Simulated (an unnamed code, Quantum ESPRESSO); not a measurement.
## CaHf3 (Pm-3m): faulty phonon inputs

What do faulty inputs do to a phonon run on CaHf3 (Pm-3m)?

Main program and level: Quantum ESPRESSO 7.5; DFT PBEsol, scalar-relativistic, plane waves, PseudoDojo norm-conserving pseudopotentials.

The structure was built from a prototype and need not be the compound's stable phase.

### 1. Starting point

Symmetry: Pm-3m, No. 221, cubic system. Conventional cell: a = 4.535 Å, b = 4.535 Å, c = 4.535 Å, α = 90.00°, β = 90.00°, γ = 90.00°. Ca has 12 Hf at 3.21 Å nearest. Nearest to Hf lie 4 Ca at 3.21 Å and 8 Hf at 3.21 Å. Farther neighbours are not listed.

### 2. Self-consistent run for the response

The response is built on this ground state, so it is converged far tighter than an energy would need. Occupations are smeared.

File scf.in:

```
 &control
    calculation='scf',
    prefix='x',
    outdir='./tmp',
    pseudo_dir='./pseudo',
    tprnfor=.true.,
    tstress=.true.,
 /
 &system
    ibrav=1,
    celldm(1)=8.56898495,
    nat=4,
    ntyp=2,
    ecutwfc=56.0,
    occupations='smearing',
    smearing='mv',
    degauss=0.02,
 /
 &electrons
    conv_thr=1.0d-12,
    mixing_beta=0.7,
    electron_maxstep=100,
 /
ATOMIC_SPECIES
 Ca     40.0780  Ca.upf
 Hf    178.4900  Hf.upf
ATOMIC_POSITIONS crystal
 Ca     0.000000000   0.000000000   0.000000000
 Hf     0.000000000   0.500000000   0.500000000
 Hf     0.500000000   0.000000000   0.500000000
 Hf     0.500000000   0.500000000   0.000000000
K_POINTS automatic
 8 8 8 0 0 0
```

Run with:

```sh
$ OMP_NUM_THREADS=1 mpirun -n 4 pw.x -nk 4 -in scf.in > scf.out
```

The program printed:

```text
[banners, grids, parts of the stress and lines that vanish by symmetry left out]
Program PWSCF v.7.5
     bravais-lattice index     =            1
     lattice parameter (alat)  =       8.5690  a.u.
[...]
kinetic-energy cutoff     =      56.0000  Ry
     charge density cutoff     =     224.0000  Ry
     scf convergence threshold =      1.0E-12
[...]
Exchange-correlation= PBESOL
                           (   1   4  10   8   0   0   0)
[...]
48 Sym. Ops., with inversion, found
[...]
number of k points=    35  Marzari-Vanderbilt smearing, width (Ry)=  0.0200
[...]
End of self-consistent calculation
[...]
the Fermi energy is    12.7107 ev
!    total energy              =    -415.45470385 Ry
[...]
convergence has been achieved in  11 iterations
[...]
atom    1 type  1   force =     0.00000000    0.00000000    0.00000000
     atom    2 type  2   force =     0.00000000    0.00000000    0.00000000
     atom    3 type  2   force =     0.00000000    0.00000000    0.00000000
     atom    4 type  2   force =     0.00000000    0.00000000    0.00000000
     Total force =     0.000000     Total SCF correction =     0.000000
[...]
total   stress  (Ry/bohr**3)                   (kbar)     P=       -0.02
[...]
XML data file, charge density, pseudopotentials, collected wavefunctions

   JOB DONE.
```

Elapsed: 27 s, on 4 MPI ranks of Arm Neoverse V2, shared host; 1.8 min of CPU time.

Numbers from this step:

```yaml
volume_per_atom: 23.31 Å³
pressure: -0.002 GPa
gap_on_the_k_mesh: 0 eV
```

The cell stands at -0.002 GPa, close enough for phonons.

### 3. Zone-centre response

At q = 0 one unit cell holds all displacements; symmetry groups them into irreducible representations that are solved one by one. With smeared occupations no response to a homogeneous field can be asked.

File ph.in:

```
phonons
 &inputph
    prefix='x',
    outdir='./tmp',
    fildyn='g.dyn',
    tr2_ph=1.0d-18,
    alpha_mix(1)=0.4,
    nmix_ph=8,
 /
0.000000000000 0.000000000000 0.000000000000
```

Run with:

```sh
$ OMP_NUM_THREADS=1 mpirun -n 4 ph.x -nk 4 -in ph.in > ph.out
```

The program printed:

```text
[banners, grids, parts of the stress and lines that vanish by symmetry left out]
[banner, memory and clock lines left out]
Program PHONON v.7.5

     ./tmp/x.save/

     IMPORTANT: XC functional enforced from input :
     Exchange-correlation= PBESOL
                           (   1   4  10   8   0   0   0)
     Any further DFT definition will be discarded
     Please, verify this is what you really want

     G-vector sticks info

     Reading collected, re-writing distributed wavefunctions in ./tmp/

     Number and degeneracy of irreps per q-point
       N         xq(1)         xq(2)         xq(3)   N irreps
       1   0.000000000   0.000000000   0.000000000       4
        3   3   3   3

     Calculation of q =    0.0000000   0.0000000   0.0000000

     phonons

     bravais-lattice index     =            1
     lattice parameter (alat)  =       8.5690  a.u.
     unit-cell volume          =     629.1992 (a.u.)^3
     number of atoms/cell      =            4
     number of atomic types    =            2
     kinetic-energy cut-off    =      56.0000  Ry
     charge density cut-off    =     224.0000  Ry
     convergence threshold     =      1.0E-18
     beta                      =       0.4000
     number of iterations used =            8
     Exchange-correlation= PBESOL
                           (   1   4  10   8   0   0   0)

     celldm(1)=    8.56898  celldm(2)=    0.00000  celldm(3)=    0.00000
     celldm(4)=    0.00000  celldm(5)=    0.00000  celldm(6)=    0.00000

     crystal axes: (cart. coord. in units of alat)
               a(1) = (  1.0000  0.0000  0.0000 )
               a(2) = (  0.0000  1.0000  0.0000 )
               a(3) = (  0.0000  0.0000  1.0000 )

     reciprocal axes: (cart. coord. in units 2 pi/alat)
               b(1) = (  1.0000  0.0000  0.0000 )
               b(2) = (  0.0000  1.0000  0.0000 )
               b(3) = (  0.0000  0.0000  1.0000 )

     Atoms inside the unit cell:

     Cartesian axes

     site n.  atom      mass           positions (alat units)
        1  Ca     40.0780   tau(    1) = (    0.00000    0.00000    0.00000  )
        2  Hf    178.4900   tau(    2) = (    0.00000    0.50000    0.50000  )
        3  Hf    178.4900   tau(    3) = (    0.50000    0.00000    0.50000  )
        4  Hf    178.4900   tau(    4) = (    0.50000    0.50000    0.00000  )

     Computing dynamical matrix for
                    q = (   0.0000000   0.0000000   0.0000000 )

     49 Sym.Ops. (with q -> -q+G )

     G cutoff =  416.6266  (  35585 G-vectors)     FFT grid: ( 45, 45, 45)

     number of k points=    35  Marzari-Vanderbilt smearing, width (Ry)=  0.0200
                       cart. coord. in units 2pi/alat
        k(    1) = (   0.0000000   0.0000000   0.0000000), wk =   0.0039062
        k(    2) = (   0.0000000   0.0000000   0.1250000), wk =   0.0234375
        k(    3) = (   0.0000000   0.0000000   0.2500000), wk =   0.0234375
        [... further k-points left out ...]

     PseudoPot. # 1 for Ca read from file:
     ./pseudo/Ca.upf
     Pseudo is Norm-conserving + core correction, Zval = 10.0
     Using radial grid of 1746 points,  6 beta functions with:
                l(1) =   0
                l(2) =   0
                l(3) =   1
                l(4) =   1
                l(5) =   2
                l(6) =   2

     PseudoPot. # 2 for Hf read from file:
     ./pseudo/Hf.upf
     Pseudo is Norm-conserving + core correction, Zval = 12.0
     Using radial grid of 1656 points,  8 beta functions with:
                l(1) =   0
                l(2) =   0
                l(3) =   1
                l(4) =   1
                l(5) =   2
                l(6) =   2
                l(7) =   3
                l(8) =   3

     Mode symmetry, O_h (m-3m)  point group:

     Atomic displacements:
     There are    4 irreducible representations

     Representation     1      3 modes -  To be done

     Representation     2      3 modes -  To be done

     Representation     3      3 modes -  To be done

     Representation     4      3 modes -  To be done

     Alpha used in Ewald sum =   2.1000

     Representation #   1 modes #   1   2   3

     Self-consistent Calculation
      iter #   1   av.it.:   7.3
      thresh= 1.000E-02 alpha_mix =  0.400 |ddv_scf|^2 =  4.903E-06
      iter #   2   av.it.:  12.9
      thresh= 2.214E-04 alpha_mix =  0.400 |ddv_scf|^2 =  1.994E-06
      iter #   3   av.it.:  12.1
      thresh= 1.412E-04 alpha_mix =  0.400 |ddv_scf|^2 =  3.701E-09
      iter #   4   av.it.:  13.3
      thresh= 6.083E-06 alpha_mix =  0.400 |ddv_scf|^2 =  1.188E-10
      iter #   5   av.it.:  13.5
      thresh= 1.090E-06 alpha_mix =  0.400 |ddv_scf|^2 =  1.131E-11
      iter #   6   av.it.:  13.9
      thresh= 3.362E-07 alpha_mix =  0.400 |ddv_scf|^2 =  3.512E-13
      iter #   7   av.it.:  14.3
      thresh= 5.926E-08 alpha_mix =  0.400 |ddv_scf|^2 =  3.857E-14
      iter #   8   av.it.:  13.6
      thresh= 1.964E-08 alpha_mix =  0.400 |ddv_scf|^2 =  3.036E-15
      iter #   9   av.it.:  14.0
      thresh= 5.510E-09 alpha_mix =  0.400 |ddv_scf|^2 =  4.321E-17
      iter #  10   av.it.:  13.9
      thresh= 6.574E-10 alpha_mix =  0.400 |ddv_scf|^2 =  4.378E-18
      iter #  11   av.it.:  14.1
      thresh= 2.092E-10 alpha_mix =  0.400 |ddv_scf|^2 =  5.174E-20

     End of self-consistent calculation

     Convergence has been achieved

     Representation #   2 modes #   4   5   6

     Self-consistent Calculation
      iter #   1   av.it.:   6.6
      thresh= 1.000E-02 alpha_mix =  0.400 |ddv_scf|^2 =  1.478E-06
      iter #   2   av.it.:  12.7
      thresh= 1.216E-04 alpha_mix =  0.400 |ddv_scf|^2 =  5.378E-07
      iter #   3   av.it.:  12.1
      thresh= 7.334E-05 alpha_mix =  0.400 |ddv_scf|^2 =  6.822E-09
[...]
End of self-consistent calculation

     Convergence has been achieved

     Representation #   3 modes #   7   8   9

     Self-consistent Calculation
[...]
End of self-consistent calculation

     Convergence has been achieved

     Representation #   4 modes #  10  11  12

     Self-consistent Calculation
[...]
iter #   3   av.it.:  13.2
      thresh= 1.373E-05 alpha_mix =  0.400 |ddv_scf|^2 =  3.103E-10
      iter #   4   av.it.:  13.7
      thresh= 1.762E-06 alpha_mix =  0.400 |ddv_scf|^2 =  9.015E-13
      iter #   5   av.it.:  12.9
      thresh= 9.495E-08 alpha_mix =  0.400 |ddv_scf|^2 =  2.473E-13
      iter #   6   av.it.:  13.4
      thresh= 4.973E-08 alpha_mix =  0.400 |ddv_scf|^2 =  2.333E-15
      iter #   7   av.it.:  14.7
      thresh= 4.830E-09 alpha_mix =  0.400 |ddv_scf|^2 =  3.292E-17
      iter #   8   av.it.:  13.2
      thresh= 5.737E-10 alpha_mix =  0.400 |ddv_scf|^2 =  5.318E-18
      iter #   9   av.it.:  13.7
      thresh= 2.306E-10 alpha_mix =  0.400 |ddv_scf|^2 =  3.445E-20

     End of self-consistent calculation

     Convergence has been achieved

     Number of q in the star =    1
     List of q in the star:
          1   0.000000000   0.000000000   0.000000000

     Diagonalizing the dynamical matrix

     q = (    0.000000000   0.000000000   0.000000000 )

 **************************************************************************
     freq (    1) =      -0.248485 [THz] =      -8.288573 [cm-1]
     freq (    2) =      -0.248485 [THz] =      -8.288573 [cm-1]
     freq (    3) =      -0.248485 [THz] =      -8.288573 [cm-1]
     freq (    4) =       2.177319 [THz] =      72.627556 [cm-1]
     freq (    5) =       2.177319 [THz] =      72.627556 [cm-1]
     freq (    6) =       2.177319 [THz] =      72.627556 [cm-1]
     freq (    7) =       3.433526 [THz] =     114.530100 [cm-1]
     freq (    8) =       3.433526 [THz] =     114.530100 [cm-1]
     freq (    9) =       3.433526 [THz] =     114.530100 [cm-1]
     freq (   10) =       6.191669 [THz] =     206.531854 [cm-1]
     freq (   11) =       6.191669 [THz] =     206.531854 [cm-1]
     freq (   12) =       6.191669 [THz] =     206.531854 [cm-1]
 **************************************************************************

     Mode symmetry, O_h (m-3m)  point group:

     freq (   1-   3) =         -8.3  [cm-1]   --> T_1u G_15  G_4- I
     freq (   4-   6) =         72.6  [cm-1]   --> T_1u G_15  G_4- I
     freq (   7-   9) =        114.5  [cm-1]   --> T_2u G_25  G_5-
     freq (  10-  12) =        206.5  [cm-1]   --> T_1u G_15  G_4- I
```

Elapsed: 14 min, on 4 MPI ranks; 57 min of CPU time.

Numbers from this step:

```
largest acoustic frequency at the zone centre before the sum rule : -8.29 cm⁻¹
highest optical zone-centre mode (no LO-TO term)                  : 206.5 cm⁻¹
lowest optical zone-centre mode                                   : 72.63 cm⁻¹
```

The acoustic modes at Γ come out as far as 8.3 cm⁻¹ from zero, where they should vanish, a small numerical error.

### 4. Linear response at Γ: a threshold that can't be met

A fault is put into the input on purpose.

It starts from a fresh copy of the ground state of step 2.

File ph.in:

```
phonons
 &inputph
    prefix='x',
    outdir='./tmp',
    fildyn='b.dyn',
    tr2_ph=1.0d-30,
    alpha_mix(1)=0.4,
    nmix_ph=8,
    niter_ph=50,
 /
0.000000000000 0.000000000000 0.000000000000
```

The program printed:

```text
[banners, grids, parts of the stress and lines that vanish by symmetry left out]
[banner, memory and clock lines left out]
Program PHONON v.7.5

[...]
Exchange-correlation= PBESOL
                           (   1   4  10   8   0   0   0)
[...]
kinetic-energy cut-off    =      56.0000  Ry
     charge density cut-off    =     224.0000  Ry
     convergence threshold     =      1.0E-30
[...]
Exchange-correlation= PBESOL
                           (   1   4  10   8   0   0   0)
[...]
q = (   0.0000000   0.0000000   0.0000000 )
     49 Sym.Ops. (with q -> -q+G )
     G cutoff =  416.6266  (  35585 G-vectors)     FFT grid: ( 45, 45, 45)
     number of k points=    35  Marzari-Vanderbilt smearing, width (Ry)=  0.0200
[...]
Mode symmetry, O_h (m-3m)  point group:
[...]
Representation #   1 modes #   1   2   3
[...]
thresh= 6.574E-10 alpha_mix =  0.400 |ddv_scf|^2 =  4.378E-18
      iter #  11   av.it.:  14.1
      thresh= 2.092E-10 alpha_mix =  0.400 |ddv_scf|^2 =  5.174E-20
```

The job ended after 4 min (4 MPI ranks).

The run was cut off at its time limit.

The fault: a threshold that can't be met.

The threshold lies under the numerical noise of this run and has to be raised.

### 5. Self-consistent run for the response: a ground state far from converged

scf.in, as its differences from that of step 2:

```diff
@@ -19,5 +19,5 @@
  &electrons
-    conv_thr=1.0d-12,
+    conv_thr=0.001,
     mixing_beta=0.7,
-    electron_maxstep=100,
+    electron_maxstep=60,
  /
```

Run with:

```sh
$ OMP_NUM_THREADS=1 mpirun -n 4 pw.x -nk 4 -in scf.in > scf.out
```

The program printed:

```text
[banners, grids, parts of the stress and lines that vanish by symmetry left out]
[banner, memory and clock lines left out]
Program PWSCF v.7.5

[...]
kinetic-energy cutoff     =      56.0000  Ry
     charge density cutoff     =     224.0000  Ry
     scf convergence threshold =      1.0E-03
[...]
Exchange-correlation= PBESOL
                           (   1   4  10   8   0   0   0)
[...]
48 Sym. Ops., with inversion, found
[...]
number of k points=    35  Marzari-Vanderbilt smearing, width (Ry)=  0.0200
[...]
End of self-consistent calculation
[...]
the Fermi energy is    12.7159 ev
!    total energy              =    -415.45463682 Ry
[...]
convergence has been achieved in   4 iterations
[...]
atom    1 type  1   force =     0.00000000    0.00000000    0.00000000
     atom    2 type  2   force =     0.00000000    0.00000000    0.00000000
     atom    3 type  2   force =     0.00000000    0.00000000    0.00000000
     atom    4 type  2   force =     0.00000000    0.00000000    0.00000000
     Total force =     0.000000     Total SCF correction =     0.000000
[...]
total   stress  (Ry/bohr**3)                   (kbar)     P=        1.17
[...]
XML data file, charge density, pseudopotentials, collected wavefunctions
```

Elapsed: 13 s, on 4 MPI ranks.

The run ended normally, but on settings that are not sound.

The fault: a ground state far from converged; the pressure is 0.1170 GPa against -0.002 GPa in the sound run.

Errors of the wavefunctions pass into the response; the ground state has to be converged as tightly as in the sound run.

### 6. Linear response at Γ: a ground state far from converged

The response is run on the faulty ground state of the step before.

It starts from a fresh copy of the ground state of step 5.

ph.in, as its differences from that of step 4:

```diff
@@ -5,3 +5,3 @@
     fildyn='b.dyn',
-    tr2_ph=1.0d-30,
+    tr2_ph=1.0d-18,
     alpha_mix(1)=0.4,
```

Run with:

```sh
$ OMP_NUM_THREADS=1 mpirun -n 4 ph.x -nk 4 -in ph.in > ph.out
```

The program printed:

```text
[banners, grids, parts of the stress and lines that vanish by symmetry left out]
[banner, memory and clock lines left out]
Program PHONON v.7.5

[...]
Exchange-correlation= PBESOL
                           (   1   4  10   8   0   0   0)
[...]
kinetic-energy cut-off    =      56.0000  Ry
     charge density cut-off    =     224.0000  Ry
     convergence threshold     =      1.0E-18
[...]
Exchange-correlation= PBESOL
                           (   1   4  10   8   0   0   0)
[...]
q = (   0.0000000   0.0000000   0.0000000 )
     49 Sym.Ops. (with q -> -q+G )
     G cutoff =  416.6266  (  35585 G-vectors)     FFT grid: ( 45, 45, 45)
     number of k points=    35  Marzari-Vanderbilt smearing, width (Ry)=  0.0200
[...]
Mode symmetry, O_h (m-3m)  point group:
[...]
Representation #   1 modes #   1   2   3
[...]
End of self-consistent calculation
     Convergence has been achieved
     Representation #   2 modes #   4   5   6

     Self-consistent Calculation
```

The job ended after 4 min (4 MPI ranks).

The run was cut off at its time limit.

The fault: a ground state far from converged.

Errors of the wavefunctions pass into the response; the ground state has to be converged as tightly as in the sound run.

### 7. Outcome

- A threshold that can't be met (ph.x): cut off at the time limit
- A ground state far from converged (pw.x): ran to the end; the pressure is 0.1170 GPa against -0.002 GPa in the sound run
- A ground state far from converged (ph.x): cut off at the time limit

In words: With a threshold that can't be met and a ground state far from converged the run met its time limit without a result.

[Host names and launcher messages were left out of these logs when they were recorded.]

[Logs are printed without paths, hosts, clocks, repeated set-up lines and the standing remarks that a program may print on its own settings, such as how far it seeks lower states.]

[Hosts, paths, dates, database ids (printed as entryN), source tags and the programs' standing remarks are cut or masked in the printed files.]
